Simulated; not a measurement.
**Simulated STM of Rh(111)-(2x1)-Au surface alloy**

Wanted: filled- and empty-state images of Rh(111)-(2x1)-Au surface alloy.

Program: an electronic-structure code. Level of theory: plane-wave DFT, PBE, built-in PAW, in the first sound run; inputs show where later runs differ. Results are calculated unless marked as measured.

### 1. The starting structure

The cell holds 8 atoms: 7 Rh and 1 Au. Cell: a = 5.374 Å, b = 2.687 Å, c = 23.882 Å, α = 90.0°, β = 90.0°, γ = 60.0°. Vacuum lies along c.

As a file:

```cif
data_structure
_symmetry_space_group_name_H-M 'P 1'
_symmetry_Int_Tables_number 1
_cell_length_a 5.3740
_cell_length_b 2.6870
_cell_length_c 23.8818
_cell_angle_alpha 90.000
_cell_angle_beta 90.000
_cell_angle_gamma 60.000
_cell_volume 298.65
loop_
_atom_site_label
_atom_site_type_symbol
_atom_site_fract_x
_atom_site_fract_y
_atom_site_fract_z
_atom_site_occupancy
Rh1 Rh 0.00000 0.00000 0.35592 1
Rh2 Rh 0.50000 0.00000 0.35592 1
Rh3 Rh 0.16667 0.33333 0.44779 1
Rh4 Rh 0.66667 0.33333 0.44779 1
Rh5 Rh 0.33333 0.66667 0.53965 1
Rh6 Rh 0.83333 0.66667 0.53965 1
Rh7 Rh 0.00000 0.00000 0.63152 1
Au8 Au 0.50000 0.00000 0.64408 1
```

### 2. Relaxing the slab

The structure is relaxed first, because levels and dipoles at a surface follow the positions of the outer atoms.

Contents of input.yaml:

```yaml
crystal:
  lattice:
    - [5.374011537, 0.0, 0.0]
    - [1.3435028843, 2.3270152556, 0.0]
    - [0.0, 0.0, 23.8817930688]
  atoms:
    - { symbol: Rh, position: [0.0, 0.0, 0.3559196739] }
    - { symbol: Rh, position: [0.5, 0.0, 0.3559196739] }
    - { symbol: Rh, position: [0.16666667, 0.33333333, 0.4477859343] }
    - { symbol: Rh, position: [0.66666667, 0.33333333, 0.4477859343] }
    - { symbol: Rh, position: [0.33333333, 0.66666667, 0.5396521948] }
    - { symbol: Rh, position: [0.83333333, 0.66666667, 0.5396521948] }
    - { symbol: Rh, position: [0.0, 0.0, 0.6315184553] }
    - { symbol: Au, position: [0.5, 0.0, 0.6440803261] }
kpoints:
  mp_grid: { grid: [6, 12, 1] }
hamiltonian:
  xc: pbe
scf:
  occupations: { method: fermi_dirac, width: 0.1 }
  convergence: { dr2_threshold: 1.0e-08 }
efield:
  axis: 3
  dipole_correction: true
  ramp_position: 0.97
  ramp_width: 0.06
relax:
  f_tol: 0.015
  max_steps: 90
  constraints: [{ sites: [0, 1, 2, 3] }]
output:
  write_potential: true
  write_density: true
  volumetric_format: npy
```

Run with:

```console
$ dft run input.yaml --threads 4 --pin off --max-ram 6144MiB --backend cpu --events-out ev --progress --plain --runs-dir out
```

Numbers of over 12 decimals in the logs are rounded to 6 here.

The log of the run:

```text
Engine: dft, x86_64-unknown-linux-gnu
Pseudopotentials: kind: paw
Pseudopotential: Rh, paw, valence charge 17, recommended cutoff 420 eV (normal), Rh.paw
Pseudopotential: Au, paw, valence charge 19, recommended cutoff 420 eV (normal), Au.paw
Functional definition: PBE
  parameter kappa = 0.804
  parameter beta = 0.066725
  exchange = pbe_x(kappa = kappa, mu = beta*pi^2/3)
  correlation = pbe_c(beta = beta)
Crystal: 8 atoms, lattice volume = 298.652 Å³
Basis set: ecut = 420 eV, 5837 PW (Γ), exchange–correlation on 72×36×320 points (8 copies of the dense FFT grid, shifted against one another)
Bands: 83, of which v1, the nominal top of the filled ones, is band 69 counted from 1 (68 counted from 0)
Symmetry: 2 space group operations
Space group: Pm (ITA 6), of the structure as read, at distance tolerance 6.7e-5 Å
k-points: 25 of 72 (time reversal used)
Non-local potential: Rh, projectors of the file, l = 0: 3, l = 1: 2, l = 2: 2, l = 3: 1
Non-local potential: Au, projectors of the file, l = 0: 3, l = 1: 2, l = 2: 2, l = 3: 1
PAW form: soft (Blöchl's): semilocal exchange-correlation on the pseudo side does not see the compensation charge
PAW one-centre angular grid: Rh, 590 points (default); XC on 64 Gauss nodes
PAW one-centre angular grid: Au, 590 points (default); XC on 64 Gauss nodes
Initial density: superposition of atomic densities (neutral atoms: chi_scale 0, normalization atom), corrected by the library's trained network
Initial wavefunctions: pseudopotential atomic-orbital guess
Functional: x = pbe(κ = 0.804, μ = 0.219515), c = pbe(β = 0.066725)
SCF iter   1: F=—  HF=-57966.899090 eV  |F-HF|=—  |Δ(HF+E_count)|=         —  Δρ=1.97e-2  dr2=1.71e1  ethr=1.77e-3  p=0.024 e·Å  D=1.45e-2 V/Å  ΔV_dip=-0.35 eV  dr2_dipole=7.05e0  V_vac-E_F(+/−)=4.78/5.13 eV  ⟨swp⟩=8.2  Hψ=9606  notcnv=0  defer=25
efield: sawtooth ramp at fractional position 0.9700 (set: `efield.ramp_position`, or a place that a band, a saddle search or an elastic batch's reference lends), width 0.0600; the density the first Hamiltonian is built on has a dipole p = 0.024 e·Å; the dipole correction subtracts the counter field D = 1.45e-2 V/Å, which shifts the + side's vacuum level by -0.35 eV against the − side's; the planar-averaged density in the ramp window peaks in size at 1.1e-5 e/Å³
preconditioner: auto → LDOS  [metal: Δε(μ)=0.011 eV  Ē_g=5.980 eV  σ=0.100 eV  W_gap=0.03  n_scr=58 (ndim 8)  ℏωp=18.5 eV  f_vac=0.570  D(μ)=11.62/eV (n_scr^D=72)  β→1.0]
SCF iter   2: F=—  HF=-57966.749575 eV  |F-HF|=—  |Δ(HF+E_count)|=   1.50e-1  Δρ=5.45e-3  dr2=3.85e-1  ethr=1.77e-3  p=-0.010 e·Å  D=-6.35e-3 V/Å  ΔV_dip=0.15 eV  dr2_dipole=1.36e-1  V_vac-E_F(+/−)=5.31/5.16 eV  ⟨swp⟩=2.1  Hψ=2477  notcnv=0  defer=41
SCF iter   3: F=—  HF=-57966.753118 eV  |F-HF|=—  |Δ(HF+E_count)|=   3.54e-3  Δρ=1.85e-3  dr2=2.19e-2  ethr=2.79e-4  p=-0.005 e·Å  D=-3.15e-3 V/Å  ΔV_dip=0.08 eV  dr2_dipole=3.75e-3  V_vac-E_F(+/−)=5.22/5.14 eV  ⟨swp⟩=1.8  Hψ=2152  notcnv=0  defer=43
SCF iter   4: F=—  HF=-57966.750159 eV  |F-HF|=—  |Δ(HF+E_count)|=   2.96e-3  Δρ=5.69e-4  dr2=3.64e-3  ethr=1.59e-5  p=-0.008 e·Å  D=-4.97e-3 V/Å  ΔV_dip=0.12 eV  dr2_dipole=3.00e-4  V_vac-E_F(+/−)=5.28/5.16 eV  ⟨swp⟩=2.0  Hψ=3079  notcnv=0  defer=43
SCF iter   5: F=—  HF=-57966.750332 eV  |F-HF|=—  |Δ(HF+E_count)|=   1.73e-4  Δρ=2.37e-4  dr2=2.59e-4  ethr=2.64e-6  p=-0.008 e·Å  D=-5.10e-3 V/Å  ΔV_dip=0.12 eV  dr2_dipole=1.92e-6  V_vac-E_F(+/−)=5.28/5.16 eV  ⟨swp⟩=1.6  Hψ=2362  notcnv=0  defer=43
SCF iter   6: F=—  HF=-57966.750365 eV  |F-HF|=—  |Δ(HF+E_count)|=   3.26e-5  Δρ=7.74e-5  dr2=3.21e-5  ethr=1.88e-7  p=-0.009 e·Å  D=-5.31e-3 V/Å  ΔV_dip=0.13 eV  dr2_dipole=4.03e-6  V_vac-E_F(+/−)=5.28/5.16 eV  ⟨swp⟩=2.3  Hψ=3012  notcnv=0  defer=43
SCF iter   7: F=—  HF=-57966.750359 eV  |F-HF|=—  |Δ(HF+E_count)|=   5.50e-6  Δρ=2.77e-5  dr2=4.14e-6  ethr=2.32e-8  p=-0.009 e·Å  D=-5.32e-3 V/Å  ΔV_dip=0.13 eV  dr2_dipole=9.93e-8  V_vac-E_F(+/−)=5.28/5.15 eV  ⟨swp⟩=2.1  Hψ=2955  notcnv=0  defer=43
SCF iter   8: F=—  HF=-57966.750749 eV  |F-HF|=—  |Δ(HF+E_count)|=   3.90e-4  Δρ=1.11e-5  dr2=6.10e-7  ethr=3.00e-9  p=-0.009 e·Å  D=-5.31e-3 V/Å  ΔV_dip=0.13 eV  dr2_dipole=1.44e-8  V_vac-E_F(+/−)=5.28/5.16 eV  ⟨swp⟩=2.2  Hψ=3143  notcnv=0  defer=42
SCF iter   9: F=—  HF=-57966.750750 eV  |F-HF|=—  |Δ(HF+E_count)|=   2.56e-7  Δρ=3.49e-6  dr2=1.06e-7  ethr=4.42e-10  p=-0.009 e·Å  D=-5.32e-3 V/Å  ΔV_dip=0.13 eV  dr2_dipole=3.78e-9  V_vac-E_F(+/−)=5.28/5.16 eV  ⟨swp⟩=2.6  Hψ=3320  notcnv=0  defer=42
SCF iter  10: F=—  HF=-57966.750750 eV  |F-HF|=—  |Δ(HF+E_count)|=   7.49e-8  Δρ=1.52e-6  dr2=1.05e-8  ethr=7.69e-11  p=-0.009 e·Å  D=-5.32e-3 V/Å  ΔV_dip=0.13 eV  dr2_dipole=1.13e-9  V_vac-E_F(+/−)=5.28/5.16 eV  ⟨swp⟩=2.1  Hψ=2873  notcnv=0  defer=42
SCF iter  11: F=-57966.750750 eV  HF=-57966.750750 eV  |F-HF|=2.43e-8  |Δ(HF+E_count)|=   2.56e-8  Δρ=5.55e-7  dr2=9.75e-10  ethr=7.25e-12  p=-0.009 e·Å  D=-5.31e-3 V/Å  ΔV_dip=0.13 eV  dr2_dipole=2.87e-11  V_vac-E_F(+/−)=5.28/5.16 eV  ⟨swp⟩=9.7  Hψ=14051  notcnv=0
SCF 1 converged in 11 iterations: F = -57966.750750 eV  dr2 = 9.75e-10
  greatest PAW one-centre occupation: 1.000 electrons in one spin orbital (limit 2), on the Au atom at site 7 (counted from 0), in its partial waves of l = 0
relax step   1: F+E_penalty+E_count = -57966.75074986 eV  Δ(F+E_penalty+E_count) = +0.000e0 eV  max|allowed force component| = 1.955e-1 eV/Å  Δτ_max = 0.0000 Å  (11 SCF iters, accepted)
Initial density: handed on by an earlier stage of this run
Initial wavefunctions: those handed on with the density
iter 1 solved again at ethr=1.20e-5 eV; its pass at ethr=3.10e-3 eV (dr2=1.66e-2 eV) is discarded
SCF iter   1: F=—  HF=-57966.754777 eV  |F-HF|=—  |Δ(HF+E_count)|=         —  Δρ=2.10e-3  dr2=1.68e-2  ethr=1.20e-5  p=-0.009 e·Å  D=-5.31e-3 V/Å  ΔV_dip=0.13 eV  dr2_dipole=5.00e-4  V_vac-E_F(+/−)=5.28/5.15 eV  ⟨swp⟩=2.2  Hψ=6215  notcnv=0  defer=46
efield: sawtooth ramp at fractional position 0.9700 (set: `efield.ramp_position`, or a place that a band, a saddle search or an elastic batch's reference lends), width 0.0600; the density the first Hamiltonian is built on has a dipole p = -0.009 e·Å; the dipole correction subtracts the counter field D = -5.31e-3 V/Å, which shifts the + side's vacuum level by +0.13 eV against the − side's; the planar-averaged density in the ramp window peaks in size at 2.4e-6 e/Å³
preconditioner: auto → LDOS  [metal: Δε(μ)=0.002 eV  Ē_g=5.968 eV  σ=0.100 eV  W_gap=0.00  n_scr=58 (ndim 8)  ℏωp=18.5 eV  f_vac=0.570  D(μ)=12.29/eV (n_scr^D=98)  β→1.0]
[...]
SCF iter   7: F=—  HF=-57966.753863 eV  |F-HF|=—  |Δ(HF+E_count)|=   7.11e-7  Δρ=4.42e-6  dr2=1.88e-7  ethr=8.02e-10  p=-0.011 e·Å  D=-6.43e-3 V/Å  ΔV_dip=0.15 eV  dr2_dipole=2.47e-9  V_vac-E_F(+/−)=5.30/5.15 eV  ⟨swp⟩=2.2  Hψ=3130  notcnv=0  defer=46
SCF iter   8: F=—  HF=-57966.753863 eV  |F-HF|=—  |Δ(HF+E_count)|=   1.16e-7  Δρ=1.57e-6  dr2=1.77e-8  ethr=1.36e-10  p=-0.011 e·Å  D=-6.43e-3 V/Å  ΔV_dip=0.15 eV  dr2_dipole=9.03e-11  V_vac-E_F(+/−)=5.30/5.15 eV  ⟨swp⟩=1.5  Hψ=2380  notcnv=0  defer=46
SCF iter   9: F=-57966.753863 eV  HF=-57966.753863 eV  |F-HF|=2.32e-8  |Δ(HF+E_count)|=   3.96e-8  Δρ=7.37e-7  dr2=3.30e-9  ethr=7.25e-12  p=-0.011 e·Å  D=-6.43e-3 V/Å  ΔV_dip=0.15 eV  dr2_dipole=5.23e-12  V_vac-E_F(+/−)=5.30/5.15 eV  ⟨swp⟩=9.9  Hψ=14335  notcnv=0
SCF 2 converged in 9 iterations: F = -57966.753863 eV  dr2 = 3.30e-9
relax step   2: F+E_penalty+E_count = -57966.75386342 eV  Δ(F+E_penalty+E_count) = -3.114e-3 eV  max|allowed force component| = 9.586e-2 eV/Å  Δτ_max = 0.0316 Å  (9 SCF iters, accepted)
SCF iter   1: F=—  HF=-57966.755272 eV  |F-HF|=—  |Δ(HF+E_count)|=         —  Δρ=8.72e-4  dr2=5.09e-3  ethr=3.02e-5  p=-0.011 e·Å  D=-6.43e-3 V/Å  ΔV_dip=0.15 eV  dr2_dipole=1.16e-3  V_vac-E_F(+/−)=5.30/5.14 eV  ⟨swp⟩=2.9  Hψ=4055  notcnv=0  defer=49
efield: sawtooth ramp at fractional position 0.9700 (set: `efield.ramp_position`, or a place that a band, a saddle search or an elastic batch's reference lends), width 0.0600; the density the first Hamiltonian is built on has a dipole p = -0.011 e·Å; the dipole correction subtracts the counter field D = -6.43e-3 V/Å, which shifts the + side's vacuum level by +0.15 eV against the − side's; the planar-averaged density in the ramp window peaks in size at 1.4e-6 e/Å³
preconditioner: auto → LDOS  [metal: Δε(μ)=0.003 eV  Ē_g=5.966 eV  σ=0.100 eV  W_gap=0.01  n_scr=58 (ndim 8)  ℏωp=18.5 eV  f_vac=0.571  D(μ)=12.36/eV (n_scr^D=98)  β→1.0]
SCF iter   2: F=—  HF=-57966.755159 eV  |F-HF|=—  |Δ(HF+E_count)|=   1.14e-4  Δρ=5.10e-4  dr2=1.98e-3  ethr=3.69e-6  p=-0.011 e·Å  D=-6.65e-3 V/Å  ΔV_dip=0.16 eV  dr2_dipole=1.08e-4  V_vac-E_F(+/−)=5.31/5.15 eV  ⟨swp⟩=2.7  Hψ=4035  notcnv=0  defer=49
SCF iter   3: F=—  HF=-57966.754814 eV  |F-HF|=—  |Δ(HF+E_count)|=   3.44e-4  Δρ=2.09e-4  dr2=2.66e-4  ethr=1.44e-6  p=-0.009 e·Å  D=-5.72e-3 V/Å  ΔV_dip=0.14 eV  dr2_dipole=6.16e-7  V_vac-E_F(+/−)=5.28/5.15 eV  ⟨swp⟩=2.7  Hψ=3633  notcnv=0  defer=49
SCF iter   4: F=—  HF=-57966.754790 eV  |F-HF|=—  |Δ(HF+E_count)|=   2.41e-5  Δρ=4.63e-5  dr2=1.19e-5  ethr=1.92e-7  p=-0.010 e·Å  D=-5.92e-3 V/Å  ΔV_dip=0.14 eV  dr2_dipole=3.14e-11  V_vac-E_F(+/−)=5.29/5.15 eV  ⟨swp⟩=2.9  Hψ=3348  notcnv=0  defer=49
SCF iter   5: F=—  HF=-57966.755125 eV  |F-HF|=—  |Δ(HF+E_count)|=   3.35e-4  Δρ=1.58e-5  dr2=2.27e-6  ethr=8.63e-9  p=-0.010 e·Å  D=-5.94e-3 V/Å  ΔV_dip=0.14 eV  dr2_dipole=7.56e-8  V_vac-E_F(+/−)=5.29/5.15 eV  ⟨swp⟩=2.0  Hψ=3561  notcnv=0  defer=49
SCF iter   6: F=—  HF=-57966.755127 eV  |F-HF|=—  |Δ(HF+E_count)|=   1.50e-6  Δρ=6.81e-6  dr2=3.28e-7  ethr=1.64e-9  p=-0.010 e·Å  D=-5.94e-3 V/Å  ΔV_dip=0.14 eV  dr2_dipole=1.22e-9  V_vac-E_F(+/−)=5.29/5.15 eV  ⟨swp⟩=2.0  Hψ=2930  notcnv=0  defer=49
SCF iter   7: F=—  HF=-57966.755127 eV  |F-HF|=—  |Δ(HF+E_count)|=   2.74e-7  Δρ=2.31e-6  dr2=3.21e-8  ethr=2.37e-10  p=-0.010 e·Å  D=-5.94e-3 V/Å  ΔV_dip=0.14 eV  dr2_dipole=6.29e-11  V_vac-E_F(+/−)=5.29/5.15 eV  ⟨swp⟩=2.0  Hψ=2841  notcnv=0  defer=49
SCF iter   8: F=-57966.755127 eV  HF=-57966.755127 eV  |F-HF|=2.74e-8  |Δ(HF+E_count)|=   4.25e-8  Δρ=8.28e-7  dr2=2.45e-9  ethr=7.25e-12  p=-0.010 e·Å  D=-5.93e-3 V/Å  ΔV_dip=0.14 eV  dr2_dipole=4.72e-11  V_vac-E_F(+/−)=5.29/5.15 eV  ⟨swp⟩=10.4  Hψ=14884  notcnv=0
SCF 3 converged in 8 iterations: F = -57966.755127 eV  dr2 = 2.45e-9
relax step   3: F+E_penalty+E_count = -57966.75512728 eV  Δ(F+E_penalty+E_count) = -1.264e-3 eV  max|allowed force component| = 8.447e-3 eV/Å  Δτ_max = 0.0199 Å  (8 SCF iters, accepted)
NSCF: frozen V_eff on 25 k-points
the band table was solved once a step of the walk had ended and its energy, with any forces and stress, was formed, with the checks that follow a solve (11077 applications of the Hamiltonian). They found nothing against the state; the energy, forces and stress were not computed again (output.eigenvalues in the input reference)
WARN: The output density's exchange-correlation potential varies sharply where the density is thin. Do not read a vacuum level from v_tot or v_xc, or from such a field of the output density. On a cell that repeats whose density bears no net charge and no dipole along the vacuum's axis use v_es (v_loc + v_h of the components); under efield.dipole_correction with no amplitude use v_es + v_field, which holds any externa [...]
SCF converged after 8 iterations
Free energy (F): -57966.755127 eV
Harris-Foulkes:  -57966.755127 eV  (|F-HF|=2.74e-8)
Internal energy: -57966.344356 eV  (E = F + TS)
E sigma→0 (E₀):  -57966.549742 eV
Entropy (-TS):   -0.410772 eV (-51.346 meV/atom)
Fermi energy:    5.138573 eV
Dipole field:    D = -0.005927 V/Å  (p = -0.009783 e·Å, saw-weighted, corrected)
Work function:   Φ+ = 5.2900 eV   Φ− = 5.1485 eV
Levels:          The Fermi level and band energies are counted from a zero that moves with the ramp; work functions are not
--- Per-component energies (eV) ---
  E_band       = -3112.464102
  E_kinetic    = 4613.963291
  E_local      = -230622.120630  (includes V_loc(G=0)·N_el)
  E_nonlocal   = 2561.274668
  E_hartree    = 112407.908471
  E_xc         = -1777.188938
  E_vxc        = -2219.397580  (∫ρ·V_xc dr)
  E_paw        = -34816.684318  (= ΣΔE_a)
  E_vpaw       = -2261.956284  (= ΣTr[D̂ρ^β])
  E_aug_tail   = 0.007348  (compensation charges beyond the density's cutoff)
  E_efield     = 0.000029  (sawtooth field / dipole correction)
  E_vefield    = -0.051446  (∫n·V_field dr)
  E_ewald      = 89666.495723
  E_smearing   = -0.410772  (= −TS)
  E_closure    = 0.000000  (closes the sum)
  Σ components = -57966.755127   (vs F -57966.755127, Δ=0.00e0)
--- Forces (eV/Å), atoms counted from 1 ---
  atom   1  Rh     0.07304111    -0.04217031     0.07957099
  atom   2  Rh    -0.06677037     0.03854989     0.08157643
  atom   3  Rh     0.02852565    -0.01646929    -0.17422025
  atom   4  Rh    -0.03667003     0.02117145     0.00949491
  atom   5  Rh    -0.00844716     0.00487697     0.00110142
  atom   6  Rh     0.00455849    -0.00263184    -0.00345322
  atom   7  Rh     0.00533676    -0.00308118     0.00839125
  atom   8  Au     0.00042856    -0.00024743    -0.00246332
  max |Σ_I F_I| component: 3.00e-6 eV/Å
--- Band table (eV; the first three rows and the last of 25) ---
  k-point 0: bands = [... 65 lower, 4.8229, 4.9024, 4.9786, 5.3331, 5.4201, 5.5040, 5.5228, 5.6941, ... 10 higher]
  k-point 1: bands = [... 65 lower, 4.5182, 4.7581, 4.8456, 4.9334, 5.2139, 5.3058, 5.4643, 5.5451, ... 10 higher]
  k-point 2: bands = [... 65 lower, 4.1182, 4.3473, 4.5230, 4.6541, 4.8647, 5.0907, 5.3677, 5.4931, ... 10 higher]
  k-point 24: bands = [... 65 lower, 4.4244, 4.8161, 5.3226, 5.5107, 5.6827, 5.8167, 6.0045, 7.5781, ... 10 higher]
--- Relaxed structure (3 steps of the walk, 3 accepted, 0 SCFs on fresh bases) ---
  F+E_penalty+E_count = -57966.75512728 eV   max|allowed force component| = 8.447e-3 eV/Å
  atoms:
    - { symbol: Rh, position: [0.0, 0.0, 0.3559196739] }
    - { symbol: Rh, position: [0.500000, 0, 0.3559196739] }
    - { symbol: Rh, position: [0.166667, 0.333333, 0.4477859343] }
    - { symbol: Rh, position: [0.66666667, 0.333333, 0.4477859343] }
    - { symbol: Rh, position: [0.330975, 0.669025, 0.538935] }
    - { symbol: Rh, position: [0.833565, 0.666435, 0.539087] }
    - { symbol: Rh, position: [0.00115881, -0.00115881, 0.631588] }
    - { symbol: Au, position: [0.501521, -0.00152094, 0.644569] }
```

The job ended after 56 s (4 threads of AMD EPYC 7R43, shared host; peak memory 1.1 GiB).

The steps of the relaxation:

```csv
step,energy less that of the first step (eV),largest force component (eV/Å)
1,0.0000,0.1955
2,-0.0031,0.0959
3,-0.0044,0.0084
```

The run keeps the 2 symmetry operations that it works with, so distortions that break them were not tested.

The atoms that moved most (Å):

```csv
atom,dx,dy,dz,length
Rh5,-0.010,0.005,-0.017,0.020
Au8,0.006,-0.004,0.012,0.014
Rh6,0.001,-0.001,-0.014,0.014
Rh7,0.005,-0.003,0.002,0.006
```

The relaxed structure:

```cif
data_structure
_symmetry_space_group_name_H-M 'P 1'
_symmetry_Int_Tables_number 1
_cell_length_a 5.3740
_cell_length_b 2.6870
_cell_length_c 23.8818
_cell_angle_alpha 90.000
_cell_angle_beta 90.000
_cell_angle_gamma 60.000
_cell_volume 298.65
loop_
_atom_site_label
_atom_site_type_symbol
_atom_site_fract_x
_atom_site_fract_y
_atom_site_fract_z
_atom_site_occupancy
Rh1 Rh 0.00000 0.00000 0.35592 1
Rh2 Rh 0.50000 0.00000 0.35592 1
Rh3 Rh 0.16667 0.33333 0.44779 1
Rh4 Rh 0.66667 0.33333 0.44779 1
Rh5 Rh 0.33098 0.66902 0.53894 1
Rh6 Rh 0.83356 0.66644 0.53909 1
Rh7 Rh 0.00116 0.99884 0.63159 1
Au8 Au 0.50152 0.99848 0.64457 1
```

Numbers from this step:

| Item | Value |
| --- | --- |
| energy at zero smearing | -57966.5497 eV |
| work function, upper face | 5.290 eV |
| work function, lower face | 5.148 eV |
| dipole along the normal | -0.009783 e·Å |
| step between the vacuum levels | 0.1416 eV |

The relaxation took 3 steps and lowered the energy by 0.0044 eV; the largest force on the free atoms ends at 0.0084 eV/Å.

The work function of the upper face is 5.29 eV.

(Continued in part 2 of 3.)

[Logs are printed without paths, hosts, clocks, repeated set-up lines and the standing remarks that a program may print on its own settings, such as how far it seeks lower states.]

[Hosts, paths, dates, database ids (printed as entryN), source tags and the programs' standing remarks are cut or masked in the printed files.]
